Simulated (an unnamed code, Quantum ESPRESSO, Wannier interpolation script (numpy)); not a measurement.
## Berry curvature and Hall response of 1 ML Fe on W(110), 1 substrate layers

Wanted: a Wannier model of 1 ML Fe on W(110), 1 substrate layers with spin–orbit coupling, checked against the run, and its Hall response.

Method: PBE, plane waves, spinors with spin–orbit coupling; Wannier interpolation on the unnamed code's states.

**1. Set-up**

The cell holds 2 atoms: 1 W and 1 Fe. Cell: a = 2.741 Å, b = 2.741 Å, c = 16.101 Å, α = 90.0°, β = 90.0°, γ = 109.5°. pseudomorphic film on a typed substrate lattice, hard-sphere layer spacings, unrelaxed, 14 A of vacuum. Vacuum lies along c.

 

**2. The state with spin–orbit coupling**

Without spin–orbit coupling the anomalous Hall conductivity of a collinear magnet vanishes, so the run uses two-component states. It also sets the energy scale for the windows of the Wannier step. With the coupling on, the direction of the moments lowers the symmetry and decides which components may be finite. A path through the zone is solved too, as a test for the model.

Starting order: parallel moments, majority spin along (0.00, 0.00, 1.00).

input.yaml

```yaml
crystal:
  lattice:
    - [1.582345, -2.237774, 0.0]
    - [1.582345, 2.237774, 0.0]
    - [0.0, 0.0, 16.101174]
  atoms:
    - { symbol: W, position: [0.0, 0.0, 0.434751] }
    - { symbol: Fe, position: [0.5, 0.5, 0.565249], spin: 2.8, spin_axis: [0.0, 0.0, 1.0] }
kpoints:
  mp_grid: { grid: [8, 8, 1] }
  band_path:
    path:
      - [0.0, 0.0, 0.0]
      - [0.5, -0.5, 0.0]
      - [0.6250000269, -0.3749999731, 0.0]
      - [0.3749999731, 0.3749999731, 0.0]
      - [0.0, 0.0, 0.0]
      - [0.5, 0.0, 0.0]
    npoints: 15
scf:
  occupations: { method: fermi_dirac, width: 0.05 }
  n_extra_bands: 24
  max_iter: 120
hamiltonian:
  xc: pbe
  pseudopotentials: { kind: nc_fr }
magnetization:
  noncollinear: true
  spin_orbit: true
basis:
  ecutwfc: 980.0
output:
  write_bands: true
  eigenvalues: true
checkpoint:
  write: ck
```

Run with:

```bash
dft run input.yaml --threads 2 --pin off --max-ram 6144MiB --backend cpu --events-out ev --progress --plain --runs-dir out
```

Numbers of over 12 decimals in the logs are rounded to 6 here.

The log of the run:

```text
Warning: basis.ecutwfc = 980 eV is below the records' recommended 1224.512381 eV, and the density's cutoff is lower with it unless basis.ecutrho_ratio is high enough to keep the records' density cutoff: compare with a run at a higher cutoff
scf.n_extra_bands = 24 over 30 filled bands (N_el = 30.0): the run solves 54 bands
Engine: dft, aarch64-unknown-linux-gnu
Pseudopotentials: kind: nc_fr
Pseudopotential: W, nc_fr, valence charge 14, recommended cutoff 1006.821291 eV (normal), W.nc_fr.paw (PseudoDojo's, or run here from an input of PseudoDojo's: the run reads no file of this project's for it)
Pseudopotential: Fe, nc_fr, valence charge 16, recommended cutoff 1224.512381 eV (normal), Fe.nc_fr.paw (PseudoDojo's, or run here from an input of PseudoDojo's: the run reads no file of this project's for it)
Functional definition: PBE
  parameter kappa = 0.804
  parameter beta = 0.066725
  exchange = pbe_x(kappa = kappa, mu = beta*pi^2/3)
  correlation = pbe_c(beta = beta)
Crystal: 2 atoms, lattice volume = 114.026 Å³
Basis set: ecut = 980 eV, 7861 PW (Γ)
Bands: 54, of which v1, the nominal top of the filled ones, is band 30 counted from 1 (29 counted from 0)
Symmetry: 2 space group operations + 2 with time reversal
Magnetic group: BNS 35.168 (UNI 266), of the structure as read, at distance tolerance 4.8e-5 Å
k-points: 21 of 64 (time reversal used)
Projection manifold: j_resolved (fully-relativistic pseudo-atomic orbitals)
Non-local potential: W, projectors of the file, l = 0: 2, l = 1: 4, l = 2: 4, l = 3: 4
Non-local potential: Fe, projectors of the file, l = 0: 2, l = 1: 4, l = 2: 4
Initial density: superposition of atomic densities (neutral atoms: chi_scale 0, normalization atom)
Starting moments: Σ|m| = 2.8 μB on 1 of 2 sites
Initial wavefunctions: pseudopotential atomic-orbital guess
Functional: x = pbe(κ = 0.804, μ = 0.219515), c = pbe(β = 0.066725)
SCF iter   1: F=—  HF=-5476.435628 eV  |F-HF|=—  |Δ(HF+E_count)|=         —  Δρ=7.06e-2  dr2=1.56e1  dr2_m=1.23e0  ethr=3.10e-3  |M|=1.96e0 ∫|m|=2.24e0 μB  |m|>n=1.2e-1 m-floor=1.2e-1 τ_xc=0.0e0 mc-row=1.2e-1  β_m=0.30  ⟨swp⟩=11.4  Hψ=8300  notcnv=0  defer=195
preconditioner: auto → none  [metal: Δε(μ)=0.009 eV  Ē_g=9.328 eV  σ=0.050 eV  W_gap=0.05  n_scr=10 (ndim 8)  ℏωp=13.0 eV  f_vac=0.606  D(μ)=3.14/eV (n_scr^D=10)  sad-step TF]
SCF iter   2: F=—  HF=-5476.181656 eV  |F-HF|=—  |Δ(HF+E_count)|=   2.54e-1  Δρ=6.80e-2  dr2=1.40e1  dr2_m=6.31e-1  ethr=3.10e-3  |M|=2.82e0 ∫|m|=3.17e0 μB  |m|>n=5.7e-2 m-floor=5.9e-2 τ_xc=2.2e-3 mc-row=5.9e-2 uncertified=13  β_m=1.00  ⟨swp⟩=3.9  Hψ=2443  notcnv=0  defer=277
SCF iter   3: F=—  HF=-5475.839592 eV  |F-HF|=—  |Δ(HF+E_count)|=   3.42e-1  Δρ=4.62e-2  dr2=1.24e1  dr2_m=2.15e-1  ethr=3.10e-3  |M|=2.26e0 ∫|m|=2.63e0 μB  |m|>n=7.1e-2 m-floor=7.1e-2 τ_xc=6.6e-3 mc-row=7.1e-2 uncertified=660  β_m=0.30  ⟨swp⟩=3.1  Hψ=2415  notcnv=0  defer=275
SCF iter   4: F=—  HF=-5475.430911 eV  |F-HF|=—  |Δ(HF+E_count)|=   4.09e-1  Δρ=1.62e-2  dr2=1.75e0  dr2_m=6.11e-2  ethr=3.10e-3  |M|=2.72e0 ∫|m|=3.18e0 μB  |m|>n=5.7e-2 m-floor=7.4e-2 τ_xc=6.9e-3 mc-row=7.4e-2 uncertified=1089  β_m=1.00  ⟨swp⟩=2.1  Hψ=1524  notcnv=0  defer=280
SCF iter   5: F=—  HF=-5475.380527 eV  |F-HF|=—  |Δ(HF+E_count)|=   5.04e-2  Δρ=1.25e-2  dr2=5.50e-1  dr2_m=1.57e-2  ethr=3.10e-3  |M|=2.55e0 ∫|m|=3.06e0 μB  |m|>n=3.0e-2 m-floor=3.0e-2 τ_xc=9.2e-3 mc-row=3.0e-2 uncertified=586  β_m=0.30  ⟨swp⟩=1.7  Hψ=1220  notcnv=0  defer=279
SCF iter   6: F=—  HF=-5475.361595 eV  |F-HF|=—  |Δ(HF+E_count)|=   1.89e-2  Δρ=3.82e-3  dr2=1.35e-2  dr2_m=1.65e-3  ethr=1.83e-3  |M|=2.60e0 ∫|m|=3.14e0 μB  |m|>n=3.0e-3 m-floor=5.8e-3 τ_xc=1.1e-2 mc-row=5.8e-3 uncertified=12636  β_m=1.00  ⟨swp⟩=1.9  Hψ=1137  notcnv=0  defer=274
SCF iter   7: F=—  HF=-5475.362092 eV  |F-HF|=—  |Δ(HF+E_count)|=   4.97e-4  Δρ=2.02e-3  dr2=5.61e-3  dr2_m=7.64e-4  ethr=4.50e-5  |M|=2.61e0 ∫|m|=3.17e0 μB  |m|>n=6.2e-6 m-floor=6.2e-6 τ_xc=1.2e-2 mc-row=6.2e-6 uncertified=24256  β_m=1.00  ⟨swp⟩=2.0  Hψ=1440  notcnv=0  defer=274
SCF iter   8: F=—  HF=-5475.362591 eV  |F-HF|=—  |Δ(HF+E_count)|=   4.98e-4  Δρ=5.85e-4  dr2=8.80e-4  dr2_m=1.05e-4  ethr=1.87e-5  |M|=2.60e0 ∫|m|=3.18e0 μB  |m|>n=0.0e0 m-floor=0.0e0 τ_xc=9.6e-2 mc-row=0.0e0 uncertified=3888  β_m=1.00  ⟨swp⟩=1.3  Hψ=1008  notcnv=0  defer=274
SCF iter   9: F=—  HF=-5475.362658 eV  |F-HF|=—  |Δ(HF+E_count)|=   6.72e-5  Δρ=6.11e-4  dr2=1.16e-3  dr2_m=6.29e-5  ethr=2.93e-6  |M|=2.60e0 ∫|m|=3.18e0 μB  |m|>n=0.0e0 m-floor=0.0e0 τ_xc=2.6e-2 mc-row=0.0e0 uncertified=6075  β_m=0.30  ⟨swp⟩=2.0  Hψ=1151  notcnv=0  defer=278
Mixer restart at iter 9: flushing history
spin-set hold released at iteration 9 (site moments contracting): the magnetisation degrees of freedom join the quasi-Newton model from the next iteration; the mixer history was flushed
SCF iter  10: F=—  HF=-5475.364731 eV  |F-HF|=—  |Δ(HF+E_count)|=   2.07e-3  Δρ=3.24e-3  dr2=5.94e-2  dr2_m=7.83e-4  ethr=2.93e-6  |M|=2.63e0 ∫|m|=3.21e0 μB  |m|>n=0.0e0 m-floor=0.0e0 τ_xc=2.3e-2 mc-row=0.0e0 uncertified=4037  β_m=0.17  ⟨swp⟩=2.0  Hψ=1173  notcnv=0  defer=278  recentre
SCF iter  11: F=—  HF=-5475.362634 eV  |F-HF|=—  |Δ(HF+E_count)|=   2.10e-3  Δρ=2.70e-4  dr2=2.64e-5  dr2_m=3.19e-5  ethr=2.93e-6  |M|=2.60e0 ∫|m|=3.18e0 μB  |m|>n=0.0e0 m-floor=0.0e0 τ_xc=2.4e-2 mc-row=0.0e0 uncertified=4777  β_m=0.15  ⟨swp⟩=2.0  Hψ=1202  notcnv=0  defer=278
SCF iter  12: F=—  HF=-5475.362905 eV  |F-HF|=—  |Δ(HF+E_count)|=   2.70e-4  Δρ=2.25e-4  dr2=9.54e-6  dr2_m=2.20e-5  ethr=8.80e-8  |M|=2.60e0 ∫|m|=3.18e0 μB  |m|>n=0.0e0 m-floor=0.0e0 τ_xc=2.1e-2 mc-row=0.0e0 uncertified=3090  β_m=0.06  ⟨swp⟩=2.0  Hψ=1297  notcnv=0  defer=278
SCF iter  13: F=—  HF=-5475.362913 eV  |F-HF|=—  |Δ(HF+E_count)|=   8.09e-6  Δρ=1.84e-4  dr2=2.31e-6  dr2_m=1.45e-5  ethr=3.18e-8  |M|=2.60e0 ∫|m|=3.18e0 μB  |m|>n=0.0e0 m-floor=0.0e0 τ_xc=1.9e-2 mc-row=0.0e0 uncertified=1768  β_m=0.21  ⟨swp⟩=2.0  Hψ=944  notcnv=0  defer=278
SCF iter  14: F=—  HF=-5475.362929 eV  |F-HF|=—  |Δ(HF+E_count)|=   1.58e-5  Δρ=6.46e-5  dr2=4.87e-7  dr2_m=1.94e-6  ethr=7.69e-9  |M|=2.60e0 ∫|m|=3.18e0 μB  |m|>n=0.0e0 m-floor=0.0e0 τ_xc=1.8e-2 mc-row=0.0e0 uncertified=750  β_m=0.38  ⟨swp⟩=3.0  Hψ=1670  notcnv=0  defer=278
SCF iter  15: F=—  HF=-5475.362930 eV  |F-HF|=—  |Δ(HF+E_count)|=   1.61e-6  Δρ=1.56e-5  dr2=1.79e-7  dr2_m=1.02e-7  ethr=1.62e-9  |M|=2.60e0 ∫|m|=3.18e0 μB  |m|>n=0.0e0 m-floor=0.0e0 τ_xc=2.0e-2 mc-row=0.0e0 uncertified=810  β_m=0.46  ⟨swp⟩=3.0  Hψ=1758  notcnv=0  defer=278
SCF iter  16: F=—  HF=-5475.362930 eV  |F-HF|=—  |Δ(HF+E_count)|=   6.60e-8  Δρ=7.28e-6  dr2=2.29e-8  dr2_m=3.11e-8  ethr=3.33e-10  |M|=2.60e0 ∫|m|=3.18e0 μB  |m|>n=0.0e0 m-floor=0.0e0 τ_xc=2.0e-2 mc-row=0.0e0 uncertified=724  β_m=0.63  ⟨swp⟩=17.1  Hψ=6917  notcnv=0
iter 17 met the thresholds in force, and the SCF goes on: an eigenvalue changes by 1.23 meV, over its tolerance of 0.50 meV (output.eigenvalues, Limitations)
SCF iter  17: F=-5475.362930 eV  HF=-5475.362930 eV  |F-HF|=7.34e-8  |Δ(HF+E_count)|=   5.41e-8  Δρ=4.13e-6  dr2=8.55e-8  dr2_m=3.57e-9  ethr=7.64e-11  |M|=2.60e0 ∫|m|=3.18e0 μB  |m|>n=0.0e0 m-floor=0.0e0 τ_xc=2.0e-2 mc-row=0.0e0 uncertified=646  β_m=0.47  ⟨swp⟩=7.0  Hψ=3498  notcnv=0
SCF iter  18: F=-5475.362930 eV  HF=-5475.362930 eV  |F-HF|=1.16e-9  |Δ(HF+E_count)|=   1.48e-8  Δρ=2.03e-6  dr2=1.40e-9  dr2_m=2.28e-9  ethr=7.64e-11  |M|=2.60e0 ∫|m|=3.18e0 μB  |m|>n=0.0e0 m-floor=0.0e0 τ_xc=2.0e-2 mc-row=0.0e0 uncertified=650  ⟨swp⟩=2.6  Hψ=3292  notcnv=0
SCF 1 converged in 18 iterations: F = -5475.362930 eV  dr2 = 1.40e-9
NSCF: frozen V_eff on 76 k-points
SCF converged after 18 iterations
an eigenvalue changed by more than its tolerance at an iteration that met the thresholds in force, so the SCF went on 1 time: the last check found none over its tolerance
Magnetization: |M| = 2.6010 μB,  M = (-0.0000, +0.0000, +2.6010) μB
Absolute magnetization: 3.1810 μB (∫|m|)
  site 0: m = (-0.0000, +0.0000, -0.1316) μB, |m| = 0.1316 μB  (R = 1.09 Å)
  site 1: m = (+0.0000, -0.0000, +2.7823) μB, |m| = 2.7823 μB  (R = 1.09 Å)
Free energy (F): -5475.362930 eV
Harris-Foulkes:  -5475.362930 eV  (|F-HF|=1.16e-9)
Internal energy: -5475.345089 eV  (E = F + TS)
E sigma→0 (E₀):  -5475.354010 eV
Entropy (-TS):   -0.017841 eV (-8.921 meV/atom)
Fermi energy:    1.580051 eV
--- Per-component energies (eV) ---
  E_band       = -856.298720
  E_kinetic    = 2115.543179
  E_local      = -22068.286661  (includes V_loc(G=0)·N_el)
  E_nonlocal   = 150.109688
  E_hartree    = 9868.345554
  E_xc         = -931.706036
  E_vxc        = -790.354673  (∫ρ·V_xc dr)
  E_ewald      = 5390.649187
  E_smearing   = -0.017841  (= −TS)
  E_closure    = 0.000000  (closes the sum)
  Σ components = -5475.362930   (vs F -5475.362930, Δ=0.00e0)
--- Band table (eV; the first three rows and the last of 21) ---
  k-point 0: bands = [... 26 lower, -0.1915, 0.7416, 0.8325, 1.2448, 1.4268, 1.6500, 2.2211, 2.3103, ... 20 higher]
  k-point 1: bands = [... 26 lower, 0.0156, 0.5398, 1.0960, 1.2117, 1.3697, 1.8345, 1.9523, 2.1067, ... 20 higher]
  k-point 2: bands = [... 26 lower, 0.1432, 0.4778, 0.8760, 1.1281, 1.1631, 2.2431, 2.4563, 2.5943, ... 20 higher]
  k-point 20: bands = [... 26 lower, 0.5108, 1.8176, 2.5393, 2.6588, 2.9963, 3.4049, 3.4274, 3.5436, ... 20 higher]
```

Wall time 3.6 min (2 threads of Arm Neoverse V1, shared host); peak memory 1.7 GiB.

Read from the output:

```
Fermi energy  : 1.580 eV
magnetization : 2.601 μB
```

Spin moment about the atom, smooth weight 0.5 Å wide by atom:

| atom | x (μB) | y (μB) | z (μB) | size |
| --- | --- | --- | --- | --- |
| W1 | 0.00 | 0.00 | -0.12 | 0.12 |
| Fe2 | 0.00 | 0.00 | 2.62 | 2.62 |

The run ends ferromagnetic, in the typed pattern.

The cutoff lies under the one recommended for these potentials, to save time; total energies need not be converged at it.

**3. Overlaps and projections**

Hall sums need up to millions of k-points, far too many to solve directly. Wannier functions carry the Hamiltonian from a coarse mesh to any point. States in the frozen window are kept exactly on the mesh, and the wide outer window gives the s and p orbitals states to project on.

Trial orbitals: W 6s, W 6p, W 5d, Fe 4s, Fe 4p and Fe 3d (36 spinor functions). The windows are counted from the Fermi energy of the run before: outer to 38.0 eV above it, frozen to 3.0 eV.

input.yaml, the sections that differ from step 2:

```yaml
kpoints:
  mp_grid: { grid: [8, 8, 1] }
checkpoint:
  read: ck
  post_process_only: true
output:
  wannier:
    kmesh: [5, 5, 1]
    projections:
      - { species: W, l: s, shell: 6 }
      - { species: W, l: p, shell: 6 }
      - { species: W, l: d, shell: 5 }
      - { species: Fe, l: s, shell: 4 }
      - { species: Fe, l: p, shell: 4 }
      - { species: Fe, l: d, shell: 3 }
    seedname: w
    disentanglement:
      window: [-5.81, 39.58]
      frozen_window: [-5.81, 4.58]
      conv_tol: 1.0e-07
      mix: 0.5
    minimise: true
    conv_tol: 1.0e-05
    max_iter: 1500
    write_tb: true
    ahc: { kmesh: [20, 20, 1], sigma_tolerance_s_per_cm: 10.0 }
# crystal, scf, hamiltonian, magnetization, basis: as in step 2
```

The log of the run:

```text
[...]
W: the file doesn't list 6p, so it is added from the neutral free atom
Fe: the file doesn't list 4p, so it is added from the neutral free atom
[...]
Crystal: 2 atoms, lattice volume = 114.026 Å³
Basis set: ecut = 980 eV, 7861 PW (Γ)
Bands: 54, of which v1, the nominal top of the filled ones, is band 30 counted from 1 (29 counted from 0)
Symmetry: 2 space group operations + 2 with time reversal
[...]
k-points: 21 of 64 (time reversal used)
Projection manifold: j_resolved (fully-relativistic pseudo-atomic orbitals)
[...]
Stability of the state it starts from, as read at its close in the noncollinear treatment: not read negative (Ritz values of 1 − χ₀K, real part plus size of imaginary part, from 0.55 to 0.71, by the mixing steps under the symmetry group of the SCF that read it, where an eigenvalue check first deferred convergence)
Starting moments: Σ|m| = 2.8 μB on 1 of 2 sites; this step starts from the density that it was given
[...]
NSCF: frozen V_eff on 21 k-points
SCF 1: post-processed at a frozen density
[...]
WARN: eigensolver did not converge (k=9): 2 band(s) unlocked after 2 eigensolves, warm-restarted (20 sweeps on the last) at ethr=3.42e-12 eV (storage-precision floor; scheduled 1.00e-12 eV) (lowest unlocked band 52, counted from 0; max residual 7.23e-4 eV among the unlocked bands, 7.23e-4 eV over every band; other slots of this pass that fall short are told together in one closing line; warning suppressed until the next SCF loop or pass starts)
WARN: eigensolver did not converge in 2 slots of this pass, the one above among them; of largest residual over every band (k=9): 2 band(s) unlocked (lowest unlocked band 52, counted from 0; max residual 7.23e-4 eV among the unlocked bands, 7.23e-4 eV over every band); of lowest unlocked band (k=9): band 52
the Wannier pass solved 11 of the 25 points of its mesh, and has the states at the others by symmetry: states obtained by the crystal's operations at points that were solved too leave a residual of 2.73e-13 eV (read by the count's bands and the next), within 1.67e-5 eV
[...]
post-processed at a frozen density (a non-self-consistent diagonalisation pass)
Frozen density: held to its close (this run's Kohn–Sham map moves it by 1.000 times the closing residual that it is held to, a close tighter than 2.5e-8 e/Å³ being held as that figure; up to 4 times is held)
Magnetization: |M| = 2.6010 μB,  M = (-0.0000, -0.0000, +2.6010) μB
Absolute magnetization: 3.1810 μB (∫|m|)
  site 0: m = (-0.0000, +0.0000, -0.1316) μB, |m| = 0.1316 μB  (R = 1.09 Å)
  site 1: m = (+0.0000, -0.0000, +2.7823) μB, |m| = 2.7823 μB  (R = 1.09 Å)
Free energy (F): -5475.362930 eV
[...]
Internal energy: -5475.345089 eV  (E = F + TS)
E sigma→0 (E₀):  -5475.354010 eV
Entropy (-TS):   -0.017841 eV (-8.921 meV/atom)
Fermi energy:    1.580051 eV
[...]
--- Band table (eV; the first three rows and the last of 21) ---
  k-point 0: bands = [... 26 lower, -0.1915, 0.7416, 0.8325, 1.2448, 1.4268, 1.6500, 2.2211, 2.3103, ... 20 higher]
  k-point 1: bands = [... 26 lower, 0.0156, 0.5398, 1.0960, 1.2117, 1.3697, 1.8345, 1.9523, 2.1067, ... 20 higher]
  k-point 2: bands = [... 26 lower, 0.1432, 0.4778, 0.8760, 1.1281, 1.1631, 2.2431, 2.4563, 2.5943, ... 20 higher]
  k-point 20: bands = [... 26 lower, 0.5108, 1.8176, 2.5393, 2.6588, 2.9963, 3.4049, 3.4274, 3.5436, ... 20 higher]
Wannier search: line search 1 of at most 1500: gauge-dependent spread (as the search counts it) 32.5956692 Å², largest recent change 1.1e1 Å² and fall left 3.3e0 Å² against conv_tol 1.0e-5 Å², 0 stops escaped
WARN: <dir> 52 periodic images of 52 elements of H(R) lie 4.88e-4 to 1.95e-3 Å beyond their element's nearest image, near the 9.77e-4 Å window within which an element is shared among its images; whether they share it moves the interpolated H(k) by 9.5e-3 eV (Frobenius norm, root mean square over the Brillouin zone); at the model's own mesh points H(k) does not change
```

The job ended after 12 min (2 threads; peak memory 2.4 GiB; 24 min of CPU time).

Numbers from this step:

| Quantity | Value |
| --- | --- |
| gauge-invariant spread | 29.32 Å² |
| total spread | 33.54 Å² |
| line searches of the spread | 90 |
| subspace iterations | 3233 |
| mean miss of frozen states between mesh points | 0.01463 eV |

w.ahc.toml

```text
mesh = [20, 20, 1]
sigma_tolerance_s_per_cm = 10.0
# the errors of sigma are of its sum over the zone: they say nothing of the Wannier model that is summed
dis_n_iter = 3233
dis_converged = true
minimise_n_iter = 90
minimise_converged = true
minimise_end = "settled"
b_vectors_match_mmn = true
fermi_source = "both-meshes"

[[fermi]]
fermi_ev = 1.5879
sigma_source = "wannier-interpolation"
sigma_s_per_cm = [0.7917, 0.1785, -96.3936]

[fermi.scan]
fermi_ev = 1.5879
bz_sum = "stratified"
sigma_s_per_cm = [0.7917, 0.1785, -96.3936]
sigma_error_s_per_cm = [0.8618, 0.8055, 6.2662]
stratified_sigma_s_per_cm = [0.7917, 0.1785, -96.3936]
stratified_standard_error_s_per_cm = [0.8618, 0.8055, 6.2662]
near_crossing_error_s_per_cm = 8.6560
filled_states_min_max = [11, 16]
cells_refined = 22

[fermi.scan.terms_ang2]
omega_bar = [0.0000, -0.0001, 0.0078]
d_a = [-0.0037, -0.0007, 0.0165]
d_d = [0.0000, 0.0000, 0.4271]
```

The run warns that some states missed the solver's threshold; the test on the path below shows whether that reached the model.

[end of part 1 of 2]

[Logs and program files are shortened in this print: banners, set-up blocks, solver, clock and traceback lines can be left out without a mark of their own.]

[Logs are printed without paths, hosts, clocks, repeated set-up lines and the standing remarks that a program may print on its own settings, such as how far it seeks lower states.]

[Hosts, paths, dates, database ids (printed as entryN), source tags and the programs' standing remarks are cut or masked in the printed files.]

[Where a cell is said to come from a database of computed structures, the database is the Materials Project.]

[Lattice constants of own cells that a recipe calls measured were typed without a cited source.]

[This study's Quantum ESPRESSO runs used version 7.5.]
